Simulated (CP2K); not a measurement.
## Near-edge X-ray absorption of protonated formaldehyde by TDDFT

Aim: the absorption lines of gas-phase protonated formaldehyde (C K and O K edges), atom by atom, and how they depend on functional, basis and the core-level correction.

Program: CP2K 2026.2. Level of theory: linear-response TDDFT with core-valence separation, all-electron GAPW. Results are calculated unless marked as measured.

Most raw output is cut from this account.

## Step 1: The structure

Bond lengths: C1–O2 1.293 Å, C1–H3 1.104 Å, C1–H4 1.104 Å, O2–H5 0.988 Å. Angles: C1–O2–H5 112.3°, O2–C1–H3 122.0°, O2–C1–H4 123.0°, H3–C1–H4 115.0°.

## Step 2: Relaxing the start structure

The start structure is a rough guess, built from the bonding pattern.

The input, run.inp:

```
&GLOBAL
  PROJECT mol
  RUN_TYPE GEO_OPT
  PRINT_LEVEL LOW
  PREFERRED_DIAG_LIBRARY SCALAPACK
&END GLOBAL
&MOTION
  &GEO_OPT
    OPTIMIZER BFGS
    MAX_ITER 60
    MAX_FORCE 6.0E-4
    MAX_DR 6.0E-3
    RMS_DR 3.0E-3
  &END GEO_OPT
&END MOTION
&FORCE_EVAL
  &DFT
    BASIS_SET_FILE_NAME BASIS_MOLOPT_UZH
    POTENTIAL_FILE_NAME POTENTIAL_UZH
    CHARGE 1
    &MGRID
      CUTOFF 320
      REL_CUTOFF 40
    &END MGRID
    &POISSON
      PERIODIC NONE
      PSOLVER WAVELET
    &END POISSON
    &SCF
      EPS_SCF 1.0E-6
      MAX_SCF 60
    &END SCF
    &XC
      &XC_FUNCTIONAL PBE
      &END XC_FUNCTIONAL
    &END XC
  &END DFT
  &SUBSYS
    &CELL
      ABC 10 10 10
      PERIODIC NONE
    &END CELL
    &TOPOLOGY
      &CENTER_COORDINATES
      &END CENTER_COORDINATES
    &END TOPOLOGY
    &COORD
      C    -0.396100   -0.041800    0.005200
      O     0.811300   -0.503900    0.011900
      H    -1.277000   -0.705800    0.038800
      H    -0.627100    1.036800   -0.034000
      H     1.488900    0.214700   -0.021900
    &END COORD
    &KIND C
      BASIS_SET TZV2P-MOLOPT-PBE-GTH-q4
      POTENTIAL GTH-PBE-q4
    &END KIND
    &KIND O
      BASIS_SET TZV2P-MOLOPT-PBE-GTH-q6
      POTENTIAL GTH-PBE-q6
    &END KIND
    &KIND H
      BASIS_SET TZV2P-MOLOPT-PBE-GTH-q1
      POTENTIAL GTH-PBE-q1
    &END KIND
  &END SUBSYS
&END FORCE_EVAL
```

Launch:

```
$ OMP_NUM_THREADS=2 cp2k.psmp -i run.inp -o run.out
```

It took 50 s on 2 threads of Arm Neoverse V1, shared host; peak memory 0.62 GiB; 81 s of CPU time.

The optimisation converged. Bond lengths (Å): C1–O2 1.261, C–H 1.097 to 1.099, O–H 0.994.

## Step 3: C K edge, PBEh(45%), aug-cc-pVTZ

One atom of each bonding pattern is excited: C1 (bonded to O and 2 H).

The input, run.inp:

```
&GLOBAL
  PROJECT mol
  RUN_TYPE ENERGY
  PRINT_LEVEL LOW
  PREFERRED_DIAG_LIBRARY SCALAPACK
&END GLOBAL
&FORCE_EVAL
  &DFT
    BASIS_SET_FILE_NAME EMSL_BASIS_SETS
    POTENTIAL_FILE_NAME POTENTIAL
    AUTO_BASIS RI_XAS MEDIUM
    CHARGE 1
    &MGRID
      CUTOFF 300
      REL_CUTOFF 50
      NGRIDS 5
    &END MGRID
    &QS
      METHOD GAPW
    &END QS
    &POISSON
      PERIODIC NONE
      PSOLVER WAVELET
    &END POISSON
    &SCF
      SCF_GUESS ATOMIC
      EPS_SCF 1.0E-07
      MAX_SCF 60
    &END SCF
    &XC
      &XC_FUNCTIONAL
        &HYB_GGA_XC_PBEH
          _BETA 0.45
        &END HYB_GGA_XC_PBEH
      &END XC_FUNCTIONAL
      &HF
        FRACTION 0.45
        &MEMORY
          MAX_MEMORY 3600
        &END MEMORY
      &END HF
    &END XC
    &XAS_TDP
      &DONOR_STATES
        DEFINE_EXCITED BY_INDEX
        ATOM_LIST 1
        STATE_TYPES 1s
        N_SEARCH 2
        LOCALIZE
      &END DONOR_STATES
      TAMM_DANCOFF T
      N_EXCITED 30
      GRID C 150 200
      &KERNEL
        RI_REGION 3
        &XC_FUNCTIONAL
          &HYB_GGA_XC_PBEH
            _BETA 0.45
          &END HYB_GGA_XC_PBEH
        &END XC_FUNCTIONAL
        &EXACT_EXCHANGE
          FRACTION 0.45
        &END EXACT_EXCHANGE
      &END KERNEL
    &END XAS_TDP
    &LOCALIZE
    &END LOCALIZE
  &END DFT
  &SUBSYS
    &CELL
      ABC 11 11 11
      PERIODIC NONE
    &END CELL
    &TOPOLOGY
      &CENTER_COORDINATES
      &END CENTER_COORDINATES
    &END TOPOLOGY
    &COORD
      C    -0.415287   -0.015207    0.005072
      O     0.755134   -0.484423    0.006067
      H    -1.220687   -0.759820    0.041498
      H    -0.602227    1.067667   -0.028927
      H     1.483067    0.191783   -0.023710
    &END COORD
    &KIND C
      BASIS_SET aug-cc-pVTZ
      POTENTIAL ALL
    &END KIND
    &KIND O
      BASIS_SET aug-cc-pVTZ
      POTENTIAL ALL
    &END KIND
    &KIND H
      BASIS_SET aug-cc-pVTZ
      POTENTIAL ALL
    &END KIND
  &END SUBSYS
&END FORCE_EVAL
```

Run time: 36 s. Hardware: 2 threads; peak memory 1.6 GiB; 63 s of CPU time.

161 basis functions. The leading line of an atom is its first one with 35 % of the strongest within 2.5 eV of its lowest line over the strength cut. The first lines with a strength over 0.0015, states within 0.01 eV together:

| atom | energy (eV) | states | strength, one atom |
| --- | --- | --- | --- |
| C1 (bonded to O and 2 H) | 280.42 | 1 | 0.0880 |
|  | 288.56 | 1 | 0.0206 |
|  | 289.95 | 1 | 0.0090 |
|  | 290.14 | 1 | 0.0372 |
|  | 292.00 | 1 | 0.0041 |
|  | 292.11 | 1 | 0.0106 |
|  | 292.49 | 1 | 0.0100 |

On this uncorrected scale the thresholds (GW2X ionisation energy less its shift, from the run below) lie at C1 297.6 eV; lines above them are discretised continuum.

Broadened with Gaussians of full width 0.5 eV, alike atoms added (oscillator strength per eV; rows of zeros left out):

| E (eV) | sum |
| --- | --- |
| 279.75 | 0.001 |
| 280.00 | 0.023 |
| 280.25 | 0.119 |
| 280.50 | 0.154 |
| 280.75 | 0.051 |
| 281.00 | 0.004 |
| 288.00 | 0.001 |
| 288.25 | 0.013 |
| 288.50 | 0.037 |
| 288.75 | 0.026 |
| 289.00 | 0.005 |
| 289.50 | 0.003 |
| 289.75 | 0.023 |
| 290.00 | 0.072 |
| 290.25 | 0.068 |
| 290.50 | 0.018 |
| 290.75 | 0.001 |
| 291.50 | 0.001 |
| 291.75 | 0.009 |
| 292.00 | 0.026 |
| 292.25 | 0.030 |
| 292.50 | 0.023 |
| 292.75 | 0.009 |
| 293.00 | 0.001 |
| 293.25 | 0.003 |
| 293.50 | 0.011 |
| 293.75 | 0.025 |
| 294.00 | 0.047 |
| 294.25 | 0.038 |

## Step 4: GW2X correction, C K edge

Changed: GW2X switched on. The orbitals of the earlier run with this functional and basis are copied in, so most of the SCF is skipped.

Changes to run.inp since step 3:

```diff
@@ -25,3 +25,3 @@
     &SCF
-      SCF_GUESS ATOMIC
+      SCF_GUESS RESTART
       EPS_SCF 1.0E-07
@@ -64,2 +64,4 @@
       &END KERNEL
+      &GW2X
+      &END GW2X
     &END XAS_TDP
```

Elapsed: 17 s, on 2 threads; peak memory 1.7 GiB.

The closing ENERGY line (-114.201 Ha) differs from the SCF total energy (-114.704 Ha); it is printed after the GW2X step and isn't used here.

Against PBEh(45%) in aug-cc-pVTZ, the leading line moves by +6.78 eV, to 287.20 eV.

| atom | GW2X shift (eV) | core ionisation energy (eV) | leading line (eV) | term value (eV) |
| --- | --- | --- | --- | --- |
| C1 | 6.78 | 304.37 | 287.20 | 17.17 |

## Step 5: O K edge, PBEh(45%), aug-cc-pVTZ

One atom of each bonding pattern is excited: O2 (bonded to C and H).

Changes to run.inp since step 4:

```diff
@@ -45,3 +45,3 @@
         DEFINE_EXCITED BY_INDEX
-        ATOM_LIST 1
+        ATOM_LIST 2
         STATE_TYPES 1s
@@ -52,3 +52,3 @@
       N_EXCITED 30
-      GRID C 150 200
+      GRID O 150 200
       &KERNEL
@@ -64,4 +64,2 @@
       &END KERNEL
-      &GW2X
-      &END GW2X
     &END XAS_TDP
```

Wall time 16 s (2 threads); peak memory 1.6 GiB; 26 s of CPU time.

161 basis functions. The leading line of an atom is its first one with 35 % of the strongest within 2.5 eV of its lowest line over the strength cut. The first lines with a strength over 0.0015, states within 0.01 eV together:

| atom | energy (eV) | states | strength, one atom |
| --- | --- | --- | --- |
| O2 (bonded to C and H) | 528.17 | 1 | 0.0364 |
|  | 533.45 | 1 | 0.0236 |
|  | 536.67 | 1 | 0.0240 |
|  | 537.16 | 1 | 0.0044 |
|  | 538.26 | 1 | 0.0039 |
|  | 538.35 | 1 | 0.0127 |
|  | 538.66 | 1 | 0.0052 |

On this uncorrected scale the thresholds (GW2X ionisation energy less its shift, from the run below) lie at O2 543.6 eV; lines above them are discretised continuum.

Broadened with Gaussians of full width 0.5 eV, alike atoms added (oscillator strength per eV; rows of zeros left out):

| E (eV) | sum |
| --- | --- |
| 527.50 | 0.001 |
| 527.75 | 0.010 |
| 528.00 | 0.050 |
| 528.25 | 0.063 |
| 528.50 | 0.020 |
| 528.75 | 0.002 |
| 533.00 | 0.005 |
| 533.25 | 0.029 |
| 533.50 | 0.043 |
| 533.75 | 0.016 |
| 534.00 | 0.002 |
| 536.25 | 0.006 |
| 536.50 | 0.032 |
| 536.75 | 0.043 |
| 537.00 | 0.020 |
| 537.25 | 0.009 |
| 537.50 | 0.002 |
| 537.75 | 0.001 |
| 538.00 | 0.010 |
| 538.25 | 0.030 |
| 538.50 | 0.030 |
| 538.75 | 0.014 |
| 539.00 | 0.008 |
| 539.25 | 0.014 |
| 539.50 | 0.010 |
| 539.75 | 0.003 |
| 540.00 | 0.008 |
| 540.25 | 0.020 |
| 540.50 | 0.021 |
| 540.75 | 0.008 |
| 541.00 | 0.002 |
| 541.25 | 0.004 |
| 541.50 | 0.004 |
| 541.75 | 0.002 |
| 542.00 | 0.001 |

## Step 6: GW2X correction, O K edge

Changed: GW2X switched on. The orbitals of the earlier run with this functional and basis are copied in, so most of the SCF is skipped.

Changes to run.inp since step 5:

```diff
@@ -64,2 +64,4 @@
       &END KERNEL
+      &GW2X
+      &END GW2X
     &END XAS_TDP
```

Wall time 17 s (2 threads); peak memory 1.6 GiB; 28 s of CPU time.

The closing ENERGY line (-114.201 Ha) differs from the SCF total energy (-114.704 Ha); it is printed after the GW2X step and isn't used here.

Against PBEh(45%) in aug-cc-pVTZ, the leading line moves by +4.07 eV, to 532.24 eV.

| atom | GW2X shift (eV) | core ionisation energy (eV) | leading line (eV) | term value (eV) |
| --- | --- | --- | --- | --- |
| O2 | 4.08 | 547.66 | 532.24 | 15.42 |

## Step 7: Another functional, O K edge

Changed: functional from PBEh(45%) to PBE0.

Changes to run.inp since step 5:

```diff
@@ -25,3 +25,3 @@
     &SCF
-      SCF_GUESS RESTART
+      SCF_GUESS ATOMIC
       EPS_SCF 1.0E-07
@@ -32,3 +32,2 @@
         &HYB_GGA_XC_PBEH
-          _BETA 0.45
         &END HYB_GGA_XC_PBEH
@@ -36,3 +35,3 @@
       &HF
-        FRACTION 0.45
+        FRACTION 0.25
         &MEMORY
@@ -57,3 +56,2 @@
           &HYB_GGA_XC_PBEH
-            _BETA 0.45
           &END HYB_GGA_XC_PBEH
@@ -61,3 +59,3 @@
         &EXACT_EXCHANGE
-          FRACTION 0.45
+          FRACTION 0.25
         &END EXACT_EXCHANGE
```

Wall time 38 s (2 threads); peak memory 1.6 GiB.

Against PBEh(45%) in aug-cc-pVTZ, the leading line moves by -7.95 eV, to 520.22 eV; the strength of O2's goes from 0.0364 to 0.0314. The next line of O2 over the strength cut lies 5.11 eV higher, against 5.28.

## Step 8: Another functional, C K edge

Changed: functional from PBEh(45%) to PBE0. The orbitals of the earlier run with this functional and basis are copied in, so most of the SCF is skipped.

Changes to run.inp since step 3:

```diff
@@ -25,3 +25,3 @@
     &SCF
-      SCF_GUESS ATOMIC
+      SCF_GUESS RESTART
       EPS_SCF 1.0E-07
@@ -32,3 +32,2 @@
         &HYB_GGA_XC_PBEH
-          _BETA 0.45
         &END HYB_GGA_XC_PBEH
@@ -36,3 +35,3 @@
       &HF
-        FRACTION 0.45
+        FRACTION 0.25
         &MEMORY
@@ -57,3 +56,2 @@
           &HYB_GGA_XC_PBEH
-            _BETA 0.45
           &END HYB_GGA_XC_PBEH
@@ -61,3 +59,3 @@
         &EXACT_EXCHANGE
-          FRACTION 0.45
+          FRACTION 0.25
         &END EXACT_EXCHANGE
```

Run time: 16 s. Hardware: 2 threads; peak memory 1.6 GiB; 26 s of CPU time.

Against PBEh(45%) in aug-cc-pVTZ, the leading line moves by -4.62 eV, to 275.80 eV; the strength of C1's goes from 0.0880 to 0.0745. The next line of C1 over the strength cut lies 6.34 eV higher, against 8.14.

## Step 9: GW2X on another functional, O K edge

Changed: functional from PBEh(45%) to PBE0 and GW2X switched on. The orbitals of the earlier run with this functional and basis are copied in, so most of the SCF is skipped.

Changes to run.inp since step 5:

```diff
@@ -32,3 +32,2 @@
         &HYB_GGA_XC_PBEH
-          _BETA 0.45
         &END HYB_GGA_XC_PBEH
@@ -36,3 +35,3 @@
       &HF
-        FRACTION 0.45
+        FRACTION 0.25
         &MEMORY
@@ -57,3 +56,2 @@
           &HYB_GGA_XC_PBEH
-            _BETA 0.45
           &END HYB_GGA_XC_PBEH
@@ -61,5 +59,7 @@
         &EXACT_EXCHANGE
-          FRACTION 0.45
+          FRACTION 0.25
         &END EXACT_EXCHANGE
       &END KERNEL
+      &GW2X
+      &END GW2X
     &END XAS_TDP
```

It took 17 s on 2 threads; peak memory 1.7 GiB; 28 s of CPU time.

The closing ENERGY line (-114.195 Ha) differs from the SCF total energy (-114.700 Ha); it is printed after the GW2X step and isn't used here.

Against PBEh(45%) in aug-cc-pVTZ, the leading line moves by +5.87 eV, to 534.04 eV. The next line of O2 over the strength cut lies 5.10 eV higher, against 5.28.

| atom | GW2X shift (eV) | core ionisation energy (eV) | leading line (eV) | term value (eV) |
| --- | --- | --- | --- | --- |
| O2 | 13.82 | 547.52 | 534.04 | 13.48 |

## Step 10: Another basis, C K edge

Changed: basis from aug-cc-pVTZ to pc-1.

Changes to run.inp since step 3:

```diff
@@ -85,3 +85,3 @@
     &KIND C
-      BASIS_SET aug-cc-pVTZ
+      BASIS_SET pc-1
       POTENTIAL ALL
@@ -89,3 +89,3 @@
     &KIND O
-      BASIS_SET aug-cc-pVTZ
+      BASIS_SET pc-1
       POTENTIAL ALL
@@ -93,3 +93,3 @@
     &KIND H
-      BASIS_SET aug-cc-pVTZ
+      BASIS_SET pc-1
       POTENTIAL ALL
```

It took 16 s on 2 threads; peak memory 0.98 GiB; 26 s of CPU time.

Against PBEh(45%) in aug-cc-pVTZ, the leading line moves by +0.02 eV, to 280.44 eV. The next line of C1 over the strength cut lies 8.45 eV higher, against 8.14.

| atom | energy (eV) | states | strength, one atom |
| --- | --- | --- | --- |
| C1 (bonded to O and 2 H) | 280.44 | 1 | 0.0915 |
|  | 288.89 | 1 | 0.0233 |
|  | 290.20 | 1 | 0.0164 |
|  | 290.46 | 1 | 0.0358 |

## Step 11: The C K edge level by level

| level | exact exchange (%) | C1 (eV) |
| --- | --- | --- |
| PBE0 | 25 | 275.80 |
| PBEh(45%) | 45 | 280.42 |
| PBEh(45%) + GW2X | 45 | 287.20 |

Leading lines.

## Step 12: The O K edge level by level

| level | exact exchange (%) | O2 (eV) |
| --- | --- | --- |
| PBE0 | 25 | 520.22 |
| PBEh(45%) | 45 | 528.17 |
| PBE0 + GW2X | 25 | 534.04 |
| PBEh(45%) + GW2X | 45 | 532.24 |

Leading lines.

## Step 13: Outcome

```json
{
  "C 1s ionisation energy, PBEh(45%) + GW2X": "C1 304.37 eV",
  "O 1s ionisation energy, PBEh(45%) + GW2X": "O2 547.66 eV",
  "C K edge, leading lines, PBEh(45%) + GW2X": "C1 287.20 eV",
  "O K edge, leading lines, PBEh(45%) + GW2X": "O2 532.24 eV"
}
```

**Reading.** At the C K edge the leading line of C1 moves from 275.8 eV (PBE0) to 280.4 eV (PBEh(45%)); with GW2X it lies at 287.2 eV (PBEh(45%)). With GW2X the ionisation energy of O2 follows the functional less (547.52 and 547.66 eV) than the term value does (13.48 and 15.42 eV). At the O K edge the leading line of O2 moves from 520.2 eV (PBE0) to 528.2 eV (PBEh(45%)); with GW2X it lies at 534.0 eV (PBE0) and 532.2 eV (PBEh(45%)). Lines are vertical, at one geometry, with no vibrational structure. GW2X ionisation energies and lines can be off by 1 to 2 eV either way, and a good line position may hide errors that cancel. These values hold no scalar relativity, about 0.1 eV for C 1s. Rydberg lines, and the discretised continuum above threshold, depend on the basis and the box. The ion (charge +1) is isolated, with no counter-ion or solvent.

[Logs are printed without paths, hosts, clocks, repeated set-up lines and the standing remarks that a program may print on its own settings, such as how far it seeks lower states.]

[Hosts, paths, dates, database ids (printed as entryN), source tags and the programs' standing remarks are cut or masked in the printed files.]
